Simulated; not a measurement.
# How the conductance of Rh/BeO/Rh changes with thickness, part 4 of 6

Wanted: T(E), the conductance and its decay constant for Rh/BeO/Rh. Both electrodes are Rh fcc(111); the barrier is BeO wurtzite(0001) (whole bilayers). In the first transport cell, after relaxation, the nearest pair of electrode and barrier is Rh–O at 2.14 Å, along the normal, at the lower face and Rh–Be at 2.49 Å, along the normal, at the upper one. All share a net of side 2.709 Å, which strains the lower electrode by +0.0 % and the barrier by +0.0 %, against typed lattice constants near PBE's. The first steps treat the bulk electrodes alone.

PBE DFT, plane waves, PAW files (the session's first sound run).

So far, transmission at the Fermi level (a spin, zone mean): step 4 (transmission over a wide range of energy) 1.1e-4. Also channels of the lower lead: step 4 1.74.

### 5. Conductance on a fine mesh, atomic planes in the barrier 4, gap between the electrodes 7.31 Å

Level of this step: PBE DFT, plane waves, PAW files; ballistic transmission by layer matching between semi-infinite leads.

System of this step: Rh/BeO/Rh. The cell holds 20 atoms: 16 Rh, 2 O and 2 Be. Cell: a = 2.709 Å, b = 2.709 Å, c = 52.241 Å, α = 90.0°, β = 90.0°, γ = 120.0°. Regions: left electrode, 8 atoms (8 Rh); barrier, 4 atoms (2 O and 2 Be); right electrode, 8 atoms (8 Rh). Vacuum lies along c.

The conductance needs T(E) within ten thermal energies of the Fermi level, on steps under 1.5 kT, and a finer mesh (36×36), since the current can rest on few wavevectors.

File input.yaml:

```yaml
crystal:
  lattice:
    - [2.709, 0.0, 0.0]
    - [-1.3545, 2.3460628189, 0.0]
    - [0.0, 0.0, 52.2406328234]
  atoms:
    - { symbol: Rh, position: [0.66666667, 0.33333333, 0.133995314] }
    - { symbol: Rh, position: [0.0, 0.0, 0.1763555218] }
    - { symbol: Rh, position: [0.33333333, 0.66666667, 0.2187157295] }
    - { symbol: Rh, position: [0.66666667, 0.33333333, 0.2610759373] }
    - { symbol: Rh, position: [0.0, 0.0, 0.303436145] }
    - { symbol: Rh, position: [0.33333333, 0.66666667, 0.3457963528] }
    - { symbol: Rh, position: [0.66666667, 0.33333333, 0.3881565605] }
    - { symbol: Rh, position: [0.0, 0.0, 0.4296343571] }
    - { symbol: O, position: [0.0, 0.0, 0.4706627403] }
    - { symbol: Be, position: [0.33333333, 0.66666667, 0.4795905251] }
    - { symbol: O, position: [0.33333333, 0.66666667, 0.5122940115] }
    - { symbol: Be, position: [0.0, 0.0, 0.5219836559] }
    - { symbol: Rh, position: [0.0, 0.0, 0.5696065288] }
    - { symbol: Rh, position: [0.33333333, 0.66666667, 0.6118434395] }
    - { symbol: Rh, position: [0.66666667, 0.33333333, 0.6542036472] }
    - { symbol: Rh, position: [0.0, 0.0, 0.696563855] }
    - { symbol: Rh, position: [0.33333333, 0.66666667, 0.7389240627] }
    - { symbol: Rh, position: [0.66666667, 0.33333333, 0.7812842705] }
    - { symbol: Rh, position: [0.0, 0.0, 0.8236444782] }
    - { symbol: Rh, position: [0.33333333, 0.66666667, 0.866004686] }
kpoints:
  mp_grid: { grid: [12, 12, 1] }
scf:
  occupations: { method: fermi_dirac, width: 0.1 }
  max_iter: 150
hamiltonian:
  xc: pbe
output:
  transmission:
    kmesh: [36, 36]
    e_range: [-0.26, 0.27]
    de: 0.0375
    leads: [[3, 4], [16, 17]]
```

The run is started by

```bash
> dft run input.yaml --threads 4 --pin off --max-ram 10240MiB --backend cpu --events-out ev --progress --plain --runs-dir out
```

Numbers of over 12 decimals in the logs are rounded to 6 here.

Log:

```text
[...]
Crystal: 20 atoms, lattice volume = 332.015 Å³
Basis set: ecut = 420 eV, 6577 PW (Γ)
Bands: 173, of which v1, the nominal top of the filled ones, is band 144 counted from 1 (143 counted from 0)
Symmetry: 6 space group operations
[...]
k-points: 19 of 144 (time reversal used)
[...]
SCF iter   1: F=—  HF=-103771.202565 eV  |F-HF|=—  |Δ(HF+E_count)|=         —  Δρ=6.49e-2  dr2=1.67e3  ethr=1.77e-3  ⟨swp⟩=6.9  Hψ=13177  notcnv=0  defer=96
[...]
SCF iter  10: F=-103769.344544 eV  HF=-103769.344544 eV  |F-HF|=1.20e-8  |Δ(HF+E_count)|=  2.91e-10  Δρ=1.01e-6  dr2=1.33e-8  ethr=3.47e-11  ⟨swp⟩=11.3  Hψ=9172  notcnv=0
SCF 1 converged in 10 iterations: F = -103769.344544 eV  dr2 = 1.33e-8
[...]
transmission: 560 of 5588 steps passed
transmission: 1118 of 5588 steps passed
[...]
transmission: 5588 of 5588 steps passed
SCF converged after 10 iterations
Free energy (F): -103769.344544 eV
[...]
Internal energy: -103768.561350 eV  (E = F + TS)
E sigma→0 (E₀):  -103768.952947 eV
Entropy (-TS):   -0.783194 eV (-39.160 meV/atom)
Fermi energy:    14.232656 eV
[...]
--- Band table (eV; the first three rows and the last of 19) ---
  k-point 0: bands = [... 140 lower, 13.2708, 13.2708, 13.3232, 13.3232, 13.4672, 13.4672, 13.5274, 13.5274, ... 25 higher]
  k-point 1: bands = [... 140 lower, 13.1932, 13.1979, 13.3565, 13.3595, 13.3912, 13.3928, 13.4580, 13.5222, ... 25 higher]
  k-point 2: bands = [... 140 lower, 12.9095, 13.0649, 13.0698, 13.1100, 13.1986, 13.3573, 13.4011, 13.4567, ... 25 higher]
  k-point 18: bands = [... 140 lower, 14.3382, 14.3396, 14.3591, 14.3679, 14.4099, 14.5615, 14.5678, 14.5700, ... 25 higher]
--- Transmission ---
  basis      : 55 plane waves across, 44 finite elements along
  points     : 127, standing for a mesh of 36 x 36
  filling    : by the input's occupations and mesh, since the crystals that have channels conduct as metals do. If one of these is a semiconductor, that mesh has misplaced its level
[...]
filled         : 12.3 meV under the level at which it is neutral
    channels       : 1.768519e0 a spin
    conductance    : 2.1514e15 S/m² at 300 K; may be off by some 0.0 % by where its bands' edges are placed, 2.6 % from the k-mesh, 0.1 % from the distance to neutral
    slowest decay  : 0.1152 /Å at (0.4167, 0.1667)
[...]
filled         : 13.7 meV under the level at which it is neutral
    channels       : 1.768519e0 a spin
[...]
slowest decay  : 0.1145 /Å at (0.4167, 0.1667)
  junction   : crystal 0 to crystal 1, 14.05 to 35.98 Å
    transmission   : 1.865942e-2 a spin
    conductance    : 2.0210e13 S/m² at 300 K (2.1496e13 on every other point, 2.0066e13 on every other energy)
    error estimate : 0.7 % from the energy spacing and 3.6 % from band edges of the leads and from resonances (wavevectors taken as independent; lower de), 16.4 % from the k-mesh, 46.4 % from the steps of its leads' Hamiltonians or their offsets (lay more layers), 0.3 % from the distance to neutral
    resistance     : 4.9017e-2 Ω µm² beyond half of each lead's own
```

It took 2.5 min on 4 threads of Arm Neoverse V1, shared host; peak memory 1.7 GiB.

Numbers from this step:

| Quantity | Value |
| --- | --- |
| free energy | -103769.3445 eV |
| Fermi energy | 14.23 eV |
| transmission at the Fermi level (a spin, zone mean) | 0.01866 |
| channels of the lower lead | 1.769 |
| channels of the upper lead | 1.769 |
| ballistic conductance of the lower lead | 2.15e15 S/m² |
| potential step in the upper lead | 6.5 meV |
| ballistic conductance of the upper lead | 2.15e15 S/m² |
| junction conductance | 2.02e13 S/m² |
| error estimates by source, in the log's order | 0.7, 3.6, 16.4, 46.4, 0.3 % |
| resistance-area product beyond the leads | 0.04902 Ω um² |

One spin. Transmission, zone mean against energy, zero at the Fermi level:

```
energy (eV)  transmission, zone mean
     -0.260                   0.0215
     -0.223                   0.0163
     -0.185                   0.0160
     -0.147                   0.0169
     -0.110                   0.0138
     -0.072                   0.0135
     -0.035                   0.0206
      0.003                   0.0187
      0.040                   0.0160
      0.077                   0.0141
      0.115                   0.0133
      0.152                   0.0128
      0.190                   0.0169
      0.228                   0.0124
      0.265                   0.0121
```

One spin. Open channels, zone mean against energy, zero at the Fermi level:

```
energy (eV)  lower lead  upper lead
     -0.260        1.72        1.72
     -0.223        1.71        1.71
     -0.185        1.70        1.70
     -0.147        1.73        1.73
     -0.110        1.74        1.73
     -0.072        1.81        1.81
     -0.035        1.75        1.75
      0.003        1.77        1.77
      0.040        1.77        1.77
      0.077        1.78        1.79
      0.115        1.88        1.86
      0.152        1.91        1.91
      0.190        1.91        1.91
      0.228        1.92        1.92
      0.265        1.94        1.94
```

Transmission over k1 and k2. At 0.0025 eV from the Fermi level.

Ten even steps from '_' (0.000) to '@' (0.301), each cell a mean:
```
......**__________________________**....++____________________________==
____@@==__________________________--__@@________________________________
________________________________________________________________________
________________________________________________________________________
________________________________________________________________________
________________________________________________________________________
________________________________________________________________________
____________________________........____________________________________
________________________..........__......______________________________
::__--____________________....____....__....______________________--::==
....**____________________....____**++--__....____________________**....
..--..@@____________________....____----____....____________________@@__
__..__________________________......________......______________________
____________________________________............________________________
________________________________________________________________________
________________________________________________________________________
________________________________________________________________________
________________________________________________________________________
________________________________________________________________________
__________________________________##________________________________##__
::..____________________________----..@@__________________________@@--__
..--..__________________________==........__________________________::..
```
Columns: k1 (b1) from -0.5 to 0.472; rows upwards: k2 (b2) from -0.5 to 0.472.

G = 2.0e13 S/m² (1/G = 0.0495 Ω µm²). The largest error estimate is 46 %, from the leads' potential steps. In the worse lead the potential repeats within 14 meV, which the program lets pass, though it still puts 46 % of error on the junction's conductance through them. By hand, Landauer's formula with T at one energy: G = (e²/h) ΣT / A = 3.874e-5 S × 0.0373 / 6.355 Å² = 2.3e13 S/m², with T summed over both spins. The printed value averages T over the Fermi window and is 0.89 times this.

### 6. Conductance on a fine mesh, 24 atoms

System of this step: Rh/BeO/Rh. The cell holds 24 atoms: 16 Rh, 4 O and 4 Be. Cell: a = 2.709 Å, b = 2.709 Å, c = 56.651 Å, α = 90.0°, β = 90.0°, γ = 120.0°. Regions: left electrode, 8 atoms (8 Rh); barrier, 8 atoms (4 O and 4 Be); right electrode, 8 atoms (8 Rh). Vacuum lies along c.

Barrier layers are added or taken out in the middle, and the relaxed faces stay.

File input.yaml:

```yaml
crystal:
  lattice:
    - [2.709, 0.0, 0.0]
    - [-1.3545, 2.3460628189, 0.0]
    - [0.0, 0.0, 56.6513745088]
  atoms:
    - { symbol: Rh, position: [0.66666667, 0.33333333, 0.1235627566] }
    - { symbol: Rh, position: [0.0, 0.0, 0.162624899] }
    - { symbol: Rh, position: [0.33333333, 0.66666667, 0.2016870414] }
    - { symbol: Rh, position: [0.66666667, 0.33333333, 0.2407491839] }
    - { symbol: Rh, position: [0.0, 0.0, 0.2798113263] }
    - { symbol: Rh, position: [0.33333333, 0.66666667, 0.3188734687] }
    - { symbol: Rh, position: [0.66666667, 0.33333333, 0.3579356111] }
    - { symbol: Rh, position: [0.0, 0.0, 0.3961840448] }
    - { symbol: O, position: [0.0, 0.0, 0.4340180554] }
    - { symbol: Be, position: [0.33333333, 0.66666667, 0.442250744] }
    - { symbol: O, position: [0.33333333, 0.66666667, 0.4724080146] }
    - { symbol: Be, position: [0.0, 0.0, 0.481379154] }
    - { symbol: O, position: [0.0, 0.0, 0.5112725932] }
    - { symbol: Be, position: [0.33333333, 0.66666667, 0.52025165] }
    - { symbol: O, position: [0.33333333, 0.66666667, 0.5502656433] }
    - { symbol: Be, position: [0.0, 0.0, 0.5592008749] }
    - { symbol: Rh, position: [0.0, 0.0, 0.6031159439] }
    - { symbol: Rh, position: [0.33333333, 0.66666667, 0.6420643889] }
    - { symbol: Rh, position: [0.66666667, 0.33333333, 0.6811265313] }
    - { symbol: Rh, position: [0.0, 0.0, 0.7201886737] }
    - { symbol: Rh, position: [0.33333333, 0.66666667, 0.7592508161] }
    - { symbol: Rh, position: [0.66666667, 0.33333333, 0.7983129586] }
    - { symbol: Rh, position: [0.0, 0.0, 0.837375101] }
    - { symbol: Rh, position: [0.33333333, 0.66666667, 0.8764372434] }
kpoints:
  mp_grid: { grid: [12, 12, 1] }
scf:
  occupations: { method: fermi_dirac, width: 0.1 }
  max_iter: 150
hamiltonian:
  xc: pbe
output:
  transmission:
    kmesh: [36, 36]
    e_range: [-0.26, 0.27]
    de: 0.0375
    leads: [[3, 4], [20, 21]]
```

Log:

```text
[...]
Crystal: 24 atoms, lattice volume = 360.047 Å³
Basis set: ecut = 420 eV, 7107 PW (Γ)
Bands: 183, of which v1, the nominal top of the filled ones, is band 152 counted from 1 (151 counted from 0)
Symmetry: 6 space group operations
[...]
k-points: 19 of 144 (time reversal used)
[...]
SCF iter   1: F=—  HF=-105098.269968 eV  |F-HF|=—  |Δ(HF+E_count)|=         —  Δρ=7.27e-2  dr2=2.81e3  ethr=1.77e-3  ⟨swp⟩=7.1  Hψ=14314  notcnv=0  defer=88
[...]
SCF iter  10: F=-105095.727553 eV  HF=-105095.727553 eV  |F-HF|=3.83e-8  |Δ(HF+E_count)|=   3.87e-8  Δρ=1.93e-6  dr2=4.56e-8  ethr=3.29e-11  ⟨swp⟩=12.2  Hψ=11458  notcnv=0
SCF 1 converged in 10 iterations: F = -105095.727553 eV  dr2 = 4.56e-8
[...]
transmission: 635 of 6350 steps passed
transmission: 1270 of 6350 steps passed
[...]
transmission: 6350 of 6350 steps passed
SCF converged after 10 iterations
Free energy (F): -105095.727553 eV
[...]
Internal energy: -105094.944527 eV  (E = F + TS)
E sigma→0 (E₀):  -105095.336040 eV
Entropy (-TS):   -0.783025 eV (-32.626 meV/atom)
Fermi energy:    13.787345 eV
[...]
--- Band table (eV; the first three rows and the last of 19) ---
  k-point 0: bands = [... 148 lower, 12.8262, 12.8262, 12.8780, 12.8780, 13.0233, 13.0233, 13.0819, 13.0819, ... 27 higher]
  k-point 1: bands = [... 148 lower, 12.7470, 12.7526, 12.9119, 12.9191, 12.9390, 12.9475, 12.9938, 13.0780, ... 27 higher]
  k-point 2: bands = [... 148 lower, 12.4566, 12.6208, 12.6264, 12.6645, 12.7487, 12.9130, 12.9555, 13.0140, ... 27 higher]
  k-point 18: bands = [... 148 lower, 13.8930, 13.8948, 13.9134, 13.9228, 13.9645, 14.1173, 14.1226, 14.1252, ... 27 higher]
--- Transmission ---
  basis      : 55 plane waves across, 50 finite elements along
  points     : 127, standing for a mesh of 36 x 36
[...]
filled         : 12.3 meV under the level at which it is neutral
    channels       : 1.768519e0 a spin
[...]
slowest decay  : 0.1152 /Å at (0.4167, 0.1667)
[...]
filled         : 13.6 meV under the level at which it is neutral
    channels       : 1.768519e0 a spin
[...]
slowest decay  : 0.1146 /Å at (0.4167, 0.1667)
  junction   : crystal 0 to crystal 1, 14.05 to 40.39 Å
    transmission   : 1.225278e-4 a spin
[...]
resistance     : 7.0529e0 Ω µm² beyond half of each lead's own
```

Elapsed: 2.7 min, on 4 threads; peak memory 1.9 GiB; 9.7 min of CPU time.

This step gave:

```yaml
free_energy: -105095.7276 eV
fermi_energy: 13.79 eV
transmission_at_the_fermi_level_a_spin_zone_mean: 1.23e-4
potential_step_in_the_upper_lead: 6.3 meV
junction_conductance: 1.42e11 S/m²
error_estimates_by_source_in_the_log_s_order: 0.4, 92.5, 18.9, 83, 0.1 %
resistance_area_product_beyond_the_leads: 7.053 Ω um²
```

One spin. Transmission, zone mean against energy, zero at the Fermi level:

```
energy (eV)  transmission, zone mean
     -0.260                   1.7e-4
     -0.223                   1.3e-4
     -0.185                   1.2e-4
     -0.147                   1.3e-4
     -0.110                   1.1e-4
     -0.072                   1.0e-4
     -0.035                   1.3e-4
      0.003                   1.2e-4
      0.040                   1.1e-4
      0.077                   1.1e-4
      0.115                   9.5e-5
      0.152                   8.1e-5
      0.190                   1.0e-4
      0.228                   8.2e-5
      0.265                   8.0e-5
```

One spin. Open channels, zone mean against energy, zero at the Fermi level:

| energy (eV) | lower lead | upper lead |
| --- | --- | --- |
| -0.260 | 1.72 | 1.72 |
| -0.223 | 1.71 | 1.71 |
| -0.185 | 1.70 | 1.69 |
| -0.147 | 1.73 | 1.73 |
| -0.110 | 1.74 | 1.73 |
| -0.072 | 1.81 | 1.81 |
| -0.035 | 1.75 | 1.75 |
| 0.003 | 1.77 | 1.77 |
| 0.040 | 1.77 | 1.77 |
| 0.077 | 1.78 | 1.79 |
| 0.115 | 1.88 | 1.86 |
| 0.152 | 1.91 | 1.91 |
| 0.190 | 1.91 | 1.91 |
| 0.228 | 1.92 | 1.92 |
| 0.265 | 1.94 | 1.94 |

Transmission over k1 and k2. At 0.0025 eV from the Fermi level.

Ten even steps from '_' (0.00 × 1e-3) to '@' (4.80 × 1e-3), each cell a mean:
```
______..__________________________..____..____________________________..
____::____________________________..__::________________________________
________________________________________________________________________
________________________________________________________________________
________________________________________________________________________
________________________________________________________________________
________________________________________________________________________
________________________________________________________________________
________________________________________________________________________
..________________________________::::____________________________......
____..____________________________@@@@**__________________________..____
______::____________________________****____________________________::__
________________________________________________________________________
________________________________________________________________________
________________________________________________________________________
________________________________________________________________________
________________________________________________________________________
________________________________________________________________________
________________________________________________________________________
__________________________________..________________________________..__
..______________________________..____::__________________________::____
____..__________________________..______..__________________________..__
```
Columns: k1 (b1) from -0.5 to 0.472; rows upwards: k2 (b2) from -0.5 to 0.472.

G = 1.4e11 S/m² (1/G = 7.05 Ω µm²), 0.0070 times the step before of this kind. Apart from band edges and resonances, the largest error estimate is 83 %, from the leads' potential steps. For edges and narrow resonances that could lie between the energies solved the program puts 92 %, while dropping every other energy moves G by 0.4 %. In the worse lead the potential repeats within 14 meV, which the program lets pass, though it still puts 83 % of error on the junction's conductance through them.

(Part 4 of 6 ends here.)

[Logs are printed without paths, hosts, clocks, repeated set-up lines and the standing remarks that a program may print on its own settings, such as how far it seeks lower states.]

[Hosts, paths, dates, database ids (printed as entryN), source tags and the programs' standing remarks are cut or masked in the printed files.]
